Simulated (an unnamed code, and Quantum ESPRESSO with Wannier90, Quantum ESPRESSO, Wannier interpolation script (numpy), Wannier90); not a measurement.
# 1T BiTeBr monolayer: Hall conductivities by two programs

Aim: run one cell of 1T BiTeBr monolayer through two programs and see how far the Hall conductivities agree, and at what cost.

Main program and level: unnamed code, and Quantum ESPRESSO with Wannier90; PBE, plane waves, spinors with spin–orbit coupling; Wannier interpolation.

### Step 1. Set-up

The cell holds 3 atoms: 1 Bi, 1 Te and 1 Br. Cell: a = 3.800 Å, b = 3.800 Å, c = 16.190 Å, α = 90.0°, β = 90.0°, γ = 120.0°. own sheet built from covalent radii, 13 A of vacuum; start for a relaxation. Vacuum lies along c.

Structure file:

```cif
data_structure
_symmetry_space_group_name_H-M 'P 1'
_symmetry_Int_Tables_number 1
_cell_length_a 3.8004
_cell_length_b 3.8004
_cell_length_c 16.1900
_cell_angle_alpha 90.000
_cell_angle_beta 90.000
_cell_angle_gamma 120.000
_cell_volume 202.51
loop_
_atom_site_label
_atom_site_type_symbol
_atom_site_fract_x
_atom_site_fract_y
_atom_site_fract_z
_atom_site_occupancy
Bi1 Bi 0.00000 0.00000 0.49381 1
Te2 Te 0.33333 0.66667 0.60153 1
Br3 Br 0.66667 0.33333 0.40466 1
```

 

### Step 2. Coarse relaxation

The built sheet is only a guess, so atoms and in-plane cell are relaxed first, cheaply: no spin–orbit coupling and a coarse mesh. The height of the cell is held.

File input.yaml:

```yaml
crystal:
  lattice:
    - [3.80044, 0.0, 0.0]
    - [-1.90022, 3.291278, 0.0]
    - [0.0, 0.0, 16.19]
  atoms:
    - { symbol: Bi, position: [0.0, 0.0, 0.49381364] }
    - { symbol: Te, position: [0.33333333, 0.66666667, 0.60152921] }
    - { symbol: Br, position: [0.66666667, 0.33333333, 0.40465716] }
kpoints:
  mp_grid: { grid: [5, 5, 1] }
scf:
  occupations: { method: fermi_dirac, width: 0.05 }
  max_iter: 100
hamiltonian:
  xc: pbe
relax:
  adjacent_minimum: "off"
  f_tol: 0.05
  max_steps: 40
  cell: { fix: [c, alpha, beta] }
```

Run with:

```bash
> dft run input.yaml --threads 4 --pin off --max-ram 10240MiB --backend cpu --events-out ev --progress --plain --runs-dir out
```

Numbers of over 12 decimals in the logs are rounded to 6 here.

Output:

```text
Engine: dft, x86_64-unknown-linux-gnu
Pseudopotentials: kind: paw
Pseudopotential: Bi, paw, valence charge 15, recommended cutoff 420 eV (normal), Bi.paw
Pseudopotential: Te, paw, valence charge 16, recommended cutoff 420 eV (normal), Te.paw
Pseudopotential: Br, paw, valence charge 7, recommended cutoff 420 eV (normal), Br.paw
Functional definition: PBE
  parameter kappa = 0.804
[...]
F+E_penalty+E_count = -22161.17569096 eV   max|allowed force component| = 9.285e-3 eV/Å   (the final SCF, on the basis selected at the relaxed cell)
  cell:  # Å, volume = 264.3551 Å³
    - [4.342153, 0.0, 0]
    - [-2.171076, 3.760415, 0]
    - [0, 0, 16.19]
  atoms:
    - { symbol: Bi, position: [0, 0, 0.501705] }
    - { symbol: Te, position: [0.333333, 0.666667, 0.609545] }
    - { symbol: Br, position: [0.666667, 0.333333, 0.388751] }
[key lines of the parts left out:]
SCF converged after 7 iterations
Free energy (F): -22161.175691 eV
Fermi energy:    -0.591291 eV
P = ⅓ Tr σ = 0.0347 GPa (0.347 kbar)
```

The job ended after 15 s (4 threads of Intel Xeon Platinum 8375C at 2.90GHz (Ice Lake), shared host; peak memory 0.59 GiB; 43 s of CPU time).

Relaxation path:

```csv
step,energy less that of the first step (eV),largest force component (eV/Å),pressure (GPa),volume (Å³)
1,0.0000,5.2998,12.18,202.51
2,-1.6248,2.3926,6.64,210.35
3,-2.4341,0.8114,2.60,230.94
4,-2.6641,0.2712,0.78,252.43
5,-2.6902,0.0573,0.08,260.71
6,-2.6907,0.0122,0.00,261.83
7*,-2.7053,0.0121,0.11,261.83
8,-2.7067,0.0093,0.04,264.36
9*,-2.7068,0.0093,0.03,264.36
```

Relaxation steps marked * repeat the geometry before them on a plane-wave basis chosen anew for their cell, so energy and pressure can jump there.

Forces are held to the 6 operations that the run works with; a distortion that breaks them can't arise in this run.

```csv
cell as run,before,after,change
a (Å),3.800,4.342,+14.3 %
b (Å),3.800,4.342,+14.3 %
```

The atoms that moved most (Å, along periodic axes as changes of fractional coordinates times the final cell, across vacuum about the mean position):

| atom | dx | dy | dz | length |
| --- | --- | --- | --- | --- |
| Br3 | 0.000 | 0.000 | -0.258 | 0.258 |
| Te2 | 0.000 | 0.000 | 0.130 | 0.130 |
| Bi1 | 0.000 | 0.000 | 0.128 | 0.128 |

Final coordinates:

```
Bi Te Br
1.0
     4.34215    0.00000    0.00000
    -2.17108    3.76041    0.00000
     0.00000    0.00000   16.19000
Bi Te Br
1 1 1
Direct
  0.00000 0.00000 0.50170
  0.33333 0.66667 0.60954
  0.66667 0.33333 0.38875
```

### Step 3. Relaxation

A finer mesh and a tighter force limit finish the relaxation; a new start also renews the basis for the changed cell.

File input.yaml:

```yaml
crystal:
  lattice:
    - [4.3421528303, 0.0, 0.0]
    - [-2.1710764152, 3.7604146582, 0.0]
    - [0.0, 0.0, 16.19]
  atoms:
    - { symbol: Bi, position: [0.0, 0.0, 0.5017046261] }
    - { symbol: Te, position: [0.3333333333, 0.6666666667, 0.6095445846] }
    - { symbol: Br, position: [0.6666666667, 0.3333333333, 0.3887507993] }
kpoints:
  mp_grid: { grid: [6, 6, 1] }
scf:
  occupations: { method: fermi_dirac, width: 0.05 }
  max_iter: 100
hamiltonian:
  xc: pbe
relax:
  adjacent_minimum: "off"
  f_tol: 0.01
  max_steps: 60
  cell: { fix: [c, alpha, beta] }
```

Output:

```text
[...]
Crystal: 3 atoms, lattice volume = 264.355 Å³
Basis set: ecut = 420 eV, 5209 PW (Γ), exchange–correlation on 60×60×240 points (8 copies of the dense FFT grid, shifted against one another)
Bands: 23, of which v1, the nominal top of the filled ones, is band 19 counted from 1 (18 counted from 0)
Symmetry: 6 space group operations
[...]
k-points: 7 of 36 (time reversal used)
[...]
0.000000      -0.000000       0.005154
  P = ⅓ Tr σ = 0.0055 GPa (0.055 kbar)
--- Relaxed structure (3 steps of the walk, 3 accepted, 1 SCFs on fresh bases) ---
[...]
cell:  # Å, volume = 265.1225 Å³
    - [4.348451, 2.8909207708254466e-11, 0]
    - [-2.174225, 3.765869, 0]
    - [0, 0, 16.19]
  atoms:
    - { symbol: Bi, position: [0, 0, 0.501518] }
    - { symbol: Te, position: [0.333333, 0.666667, 0.609350] }
    - { symbol: Br, position: [0.666667, 0.333333, 0.389133] }
[key lines of the parts left out:]
SCF converged after 7 iterations
Free energy (F): -22161.183411 eV
Fermi energy:    -0.589521 eV
```

The job ended after 3.9 s (4 threads; peak memory 0.58 GiB).

Relaxation path:

| step | energy less that of the first step (eV) | largest force component (eV/Å) | pressure (GPa) | volume (Å³) |
| --- | --- | --- | --- | --- |
| 1 | 0.0000 | 0.0349 | 0.02 | 264.36 |
| 2 | -0.0001 | 0.0192 | 0.00 | 264.85 |
| 3 | -0.0001 | 0.0040 | 0.01 | 265.12 |
| 4* | -0.0001 | 0.0040 | 0.01 | 265.12 |

Relaxation steps marked * repeat the geometry before them on a plane-wave basis chosen anew for their cell, so energy and pressure can jump there.

The run keeps the 6 symmetry operations that it works with, so distortions that break them were not tested.

| cell as run | before | after | change |
| --- | --- | --- | --- |
| a (Å) | 4.342 | 4.348 | +0.1 % |
| b (Å) | 4.342 | 4.348 | +0.1 % |

The relaxed structure:

```xyz
3
Lattice="4.3485 0.0000 0.0000 -2.1742 3.7659 0.0000 0.0000 0.0000 16.1900" Properties=species:S:1:pos:R:3
Bi    0.0000    0.0000    8.1196
Te    0.0000    2.5106    9.8654
Br    2.1742    1.2553    6.3001
```

The relaxations use PAW potentials, the runs below norm-conserving ones.

### Step 4. Self-consistent run, the unnamed code

A spin Hall current needs spin–orbit coupling here, so the states are spinors from the start. The run fixes the density and the energy scale for the windows of the Wannier step. A path through the zone is solved too, as a test for the model.

File input.yaml:

```yaml
crystal:
  lattice:
    - [4.3484505745, 0.0, 0.0]
    - [-2.1742252873, 3.7658686646, 0.0]
    - [0.0, 0.0, 16.19]
  atoms:
    - { symbol: Bi, position: [0.0, 0.0, 0.5015177053] }
    - { symbol: Te, position: [0.3333333333, 0.6666666667, 0.6093496451] }
    - { symbol: Br, position: [0.6666666667, 0.3333333333, 0.3891326596] }
kpoints:
  mp_grid: { grid: [6, 6, 1] }
  band_path:
    path:
      - [0.0, 0.0, 0.0]
      - [0.5, 0.0, 0.0]
      - [0.3333333333, 0.3333333333, 0.0]
      - [0.0, 0.0, 0.0]
    npoints: 15
scf:
  occupations: { method: fermi_dirac, width: 0.05 }
  n_extra_bands: 8
  max_iter: 120
hamiltonian:
  xc: pbe
  pseudopotentials: { kind: nc_fr }
magnetization:
  noncollinear: true
  spin_orbit: true
basis:
  ecutwfc: 870.0
output:
  write_bands: true
  eigenvalues: true
checkpoint:
  write: ck
```

Output:

```text
Warning: basis.ecutwfc = 870 eV is below the records' recommended 1088.45545 eV, and the density's cutoff is lower with it unless basis.ecutrho_ratio is high enough to keep the records' density cutoff: compare with a run at a higher cutoff
[...]
k-point 0: bands = [... 34 lower, -1.4420, -1.4420, -1.2581, -1.2581, -0.3958, -0.3958, 1.1602, 1.1602, ... 4 higher]
  k-point 1: bands = [... 34 lower, -1.9444, -1.7723, -1.3198, -1.2723, 0.1758, 0.3127, 1.5518, 1.7860, ... 4 higher]
  k-point 2: bands = [... 34 lower, -2.1429, -2.0326, -1.7087, -1.7006, 0.5370, 0.8302, 1.9312, 2.2049, ... 4 higher]
  k-point 6: bands = [... 34 lower, -2.3013, -2.2425, -1.7870, -1.7080, 1.0201, 1.5989, 2.0167, 2.8495, ... 4 higher]
[key lines of the parts left out:]
SCF converged after 9 iterations
Magnetization: |M| = 0.0000 μB,  M = (+0.0000, +0.0000, +0.0000) μB
Free energy (F): -5501.089487 eV
Fermi energy:    -0.789965 eV
```

It took 46 s on 4 threads; peak memory 2.8 GiB; 3 min of CPU time.

Read from the output:

```
Fermi energy                      : -0.7900 eV
gap, the smaller of mesh and path : 0.794 eV
```

The run, held to time reversal, converged; its Fermi energy lies at -0.79 eV on this program's zero.

The cutoff lies under the one recommended for these potentials, to save time; total energies need not be converged at it.

### Step 5. Topological invariants

The run restarts from the converged density, follows the filled states over planes of the zone, and reads parities where the symmetry of the state allows it.

input.yaml, the sections that differ from step 4:

```yaml
kpoints:
  mp_grid: { grid: [6, 6, 1] }
checkpoint:
  read: ck
output:
  topological_invariants: true
# crystal, scf, hamiltonian, magnetization, basis: as in step 4
```

Output:

```text
[...]
Crystal: 3 atoms, lattice volume = 265.122 Å³
Basis set: ecut = 870 eV, 15449 PW (Γ)
Bands: 46, of which v1, the nominal top of the filled ones, is band 38 counted from 1 (37 counted from 0)
Symmetry: 6 space group operations + 6 with time reversal
[...]
k-points: 7 of 36 (time reversal used)
[...]
--- Topological invariants of the lowest 38 bands, as many as the electrons (of this functional, at the state reached) ---
  two sampled axes: the sheet's index is ν = 0
  bands 38 and 39 are separated throughout the plane, as estimated from the states at the SCF's k-points
  smallest direct gap kept (no minimum is searched for): 0.8623 eV, known to 5.3e-4 eV, at k = (0.0000, 0.0000, 0.0000) in reciprocal vectors
  plane       ν
  k3 = 0      0
[key lines of the parts left out:]
Converged-ψ floor refinement (derivative, response, wavefunction or occupation consumer): ⟨swp⟩=8.9  Hψ=2388  notcnv=0
SCF converged after 3 iterations
Magnetization: |M| = 0.0000 μB,  M = (+0.0000, +0.0000, +0.0000) μB
Free energy (F): -5501.089487 eV
Fermi energy:    -0.789919 eV
```

The job ended after 34 s (4 threads; peak memory 2.5 GiB; 2.1 min of CPU time).

Planes of the zone:

```csv
normal,place,result
b3,centre,ν = 0
```

The Z₂ index is 0: no edge states are protected by time reversal.

### Step 6. The Wannier set

Hall sums need up to millions of k-points, far too many to solve directly. Wannier functions carry the Hamiltonian from a coarse mesh to any point. States in the frozen window are kept exactly on the mesh, and the wide outer window gives the s and p orbitals states to project on.

Trial orbitals: Bi 6s, Bi 6p, Te 5s, Te 5p, Br 4s and Br 4p (24 spinor functions). The windows are counted from the Fermi energy of the run before: outer to 10.0 eV above it, frozen to 2.3 eV.

Changes to input.yaml since step 5:

```diff
@@ -25,3 +25,14 @@
   read: ck
+  post_process_only: true
 output:
-  topological_invariants: true
+  wannier:
+    kmesh: [4, 4, 1]
+    projections:
+      - { species: Bi, l: s, shell: 6 }
+      - { species: Bi, l: p, shell: 6 }
+      - { species: Te, l: s, shell: 5 }
+      - { species: Te, l: p, shell: 5 }
+      - { species: Br, l: s, shell: 4 }
+      - { species: Br, l: p, shell: 4 }
+    seedname: w
+    disentanglement: { window: [-15.41, 9.21], frozen_window: [-15.41, 1.5] }
```

Output:

```text
[...]
Crystal: 3 atoms, lattice volume = 265.122 Å³
Basis set: ecut = 870 eV, 15449 PW (Γ)
Bands: 46, of which v1, the nominal top of the filled ones, is band 38 counted from 1 (37 counted from 0)
Symmetry: 6 space group operations + 6 with time reversal
[...]
k-points: 7 of 36 (time reversal used)
Projection manifold: j_resolved (fully-relativistic pseudo-atomic orbitals)
[...]
--- Band table (eV; the first three rows and the last of 7) ---
  k-point 0: bands = [... 34 lower, -1.4420, -1.4420, -1.2581, -1.2581, -0.3958, -0.3958, 1.1602, 1.1602, ... 4 higher]
  k-point 1: bands = [... 34 lower, -1.9444, -1.7723, -1.3198, -1.2723, 0.1758, 0.3127, 1.5518, 1.7860, ... 4 higher]
  k-point 2: bands = [... 34 lower, -2.1429, -2.0326, -1.7087, -1.7006, 0.5370, 0.8302, 1.9312, 2.2049, ... 4 higher]
  k-point 6: bands = [... 34 lower, -2.3013, -2.2425, -1.7870, -1.7080, 1.0201, 1.5989, 2.0167, 2.8495, ... 4 higher]
[key lines of the parts left out:]
Magnetization: |M| = 0.0000 μB,  M = (+0.0000, +0.0000, +0.0000) μB
Free energy (F): -5501.089487 eV
Fermi energy:    -0.789965 eV
```

The job ended after 61 s (4 threads; peak memory 2.8 GiB).

The run warns that some states missed the solver's threshold; the test on the path below shows whether that reached the model.

The run wrote the overlaps, projections and energies for the next step.

### Step 7. Interpolation on dense meshes

Now the model is summed over the zone. Several meshes show the convergence; the finer ones use the symmetry of the state to skip equivalent points.

A script picks the subspace from the projections, lowers the spread by a short descent, and takes spin and orbital operators from the orthonormalised projections. Pairs of states closer than 0.02 eV are damped in the spin and orbital sums (the key broadening serves the optics alone). Meshes are rounded to multiples of the Wannier mesh, and the results are averaged over the point group, which imposes its zeros and equalities. The tops of the windows are set anew from the energies on the Wannier mesh. The cell holds 16.2 Å along the normal, vacuum included. Logs give S/cm of that cell; tables and results give the sheet's conductance, and components with a current or field along the normal have no meaning.

File berry.in:

```
seed = w
model = projections
fermi_energy = -0.79439
temperature = 300
threads = 4
meshes = 44 44 1  92 92 1  140 140 1
reduce_mesh = true
outer_window = -15.41 8.63
frozen_window = -15.41 1.75
subspace_iterations = 15
spread_steps = 150
start = atomic
broadening = 0.1
plane = -0.5 -0.5 -0.0  1 0 0  0 1 0
plane_points = 61
bands_file = bands.tsv
path = 0 0 0  0.5 0 0  0.33333333 0.33333333 -0  0 0 0
check_window = 1.9
```

Run with:

```bash
> python berry.py berry.in
```

Output:

```text
Wannier interpolation of Berry-phase quantities

 bands 66, functions 24, k-points 16 (4 4 1), neighbours 8
 states in the outer window: 40 to 42; frozen: 20 to 22
 subspace: Omega_I = 32.0020 A^2 after 15 iterations; least singular value of the projections 6.36e-01; spread descent 150 steps; share on the trial orbitals 0.9952
 total spread 39.4242 A^2
   n      centre (A)                     spread (A^2)
   1   -0.1187    0.0258    8.7294     2.0424
   2   -0.0685    0.0552    8.7786     1.9002
   3   -0.3435    0.4348    7.8393     2.0536
   4   -0.1172    0.5313    7.7599     1.9104
   5    0.6071    0.1162    8.0565     2.0663
   6    0.2742    0.0261    8.1305     2.6141
[...]
sums are averaged over 12 operations of the point group (6 with time reversal)

 bands on the path within 1.9 eV of the Fermi level: miss against the run's own, r.m.s. 19.0 meV, largest 72 meV (738 levels)
 model ready after 2 s

 anomalous Hall conductivity at the Fermi level (S/cm)
   mesh            T = 0: yz          zx          xy    |  T: yz          zx          xy       seconds   points summed
   44   44    1          0.0         0.0         0.0  |         0.0         0.0         0.0       0.6      1936
   92   92    1          0.0         0.0         0.0  |         0.0         0.0         0.0       0.3       896
  140  140    1          0.0         0.0         0.0  |         0.0         0.0         0.0       0.6      1920
 mesh 44 44 1: spin Hall z:xy x:yz y:zx      -2.6      -0.5       1.6; orbital       0.2      17.5      18.4; Nernst   0.000   0.000   0.000
 mesh 92 92 1: spin Hall z:xy x:yz y:zx      -3.1      -0.5       1.6; orbital       0.4      17.6      18.7; Nernst   0.000   0.000   0.000
 mesh 140 140 1: spin Hall z:xy x:yz y:zx      -3.1      -0.5       1.6; orbital       0.4      17.6      18.7; Nernst   0.000   0.000   0.000
 largest part removed by the averaging on the shifted mesh 44 44 1 (noise of model and mesh): ahc 0, shc 0, ohc 1

 at the Fermi level, T = 300 K: states below 18.000, density of states 0.000 /eV a cell
[...]
plasma energies xx yy zz (eV):    0.000    0.000    0.000
[...]
spin Hall conductivity ((hbar/e) S/cm); rows current, columns field
   x         1.4        0.0        0.0
             0.0       -1.4       -0.5
             0.0       -1.6        0.0
   y         0.0       -1.4        0.5
            -1.4        0.0        0.0
             1.6        0.0        0.0
   z         0.0       -3.1        0.0
             3.1        0.0        0.0
             0.0        0.0        0.0
 orbital (atom-centred) Hall conductivity ((hbar/e) S/cm); rows current, columns field
   x         3.4        0.0        0.0
             0.0       -3.4       17.6
             0.0      -18.7        0.0
   y         0.0       -3.4      -17.6
            -3.4        0.0        0.0
            18.7        0.0        0.0
   z         0.0        0.4        0.0
            -0.4        0.0        0.0
             0.0        0.0        0.0
[...]
curvature map on 61 x 61 points: largest |Omega| x y z (A^2)        3.1        3.1        5.1

 done after 4 s
```

It took 4.7 s on 4 threads; peak memory 0.11 GiB; 8.5 s of CPU time.

The model follows the run's bands within 1.9 eV of the Fermi energy to 19 meV r.m.s. and 72 meV at worst, inside the 50 and 400 meV that were set as limits.

On the meshes from coarse to fine the spin Hall component z:xy at 300 K reads -0.011, -0.013 and -0.013 (hbar/e) e²/h. The value is small.

T = 300 K, mesh [140, 140, 1]. Table of spin Hall conductivity, z:xy by shift of the Fermi energy, zero at the neutral filling:

shift of the Fermi energy (eV), spin Hall conductivity, z:xy ((hbar/e) e²/h) and a bar from the least value:
```
    -1.50      -0.16 
    -1.40       0.33 ########
    -1.35       0.33 ########
    -1.25       0.77 ###############
    -1.20       1.07 ####################
    -1.10       1.30 ########################
    -1.00       1.37 #########################
    -0.95       1.33 ########################
    -0.85       1.23 #######################
    -0.75       1.36 #########################
    -0.70       1.47 ###########################
    -0.60       1.67 ##############################
    -0.55       1.62 #############################
    -0.45       0.64 #############
    -0.35       0.04 ###
    -0.30       0.00 ###
    -0.20      -0.01 ##
    -0.10      -0.01 ##
    -0.05      -0.01 ##
     0.00      -0.01 ##
     0.05      -0.01 ##
     0.10      -0.01 ##
     0.20      -0.01 ##
     0.30      -0.02 ##
     0.35      -0.04 ##
     0.45      -0.12 #
     0.55      -0.06 ##
     0.60       0.01 ###
     0.70       0.19 ######
     0.75       0.30 ########
     0.85       0.41 #########
     0.95       0.26 #######
     1.00       0.23 ######
     1.10       0.25 #######
     1.20       0.27 #######
     1.25       0.28 #######
     1.35       0.28 #######
     1.40       0.27 #######
     1.50       0.17 #####
```

(Continued in part 2 of 2.)

[Logs and program files are shortened in this print: banners, set-up blocks, solver, clock and traceback lines can be left out without a mark of their own.]

[Logs are printed without paths, hosts, clocks, repeated set-up lines and the standing remarks that a program may print on its own settings, such as how far it seeks lower states.]

[Hosts, paths, dates, database ids (printed as entryN), source tags and the programs' standing remarks are cut or masked in the printed files.]

[Where a cell is said to come from a database of computed structures, the database is the Materials Project.]

[Lattice constants of own cells that a recipe calls measured were typed without a cited source.]

[This study's Quantum ESPRESSO runs used version 7.5.]
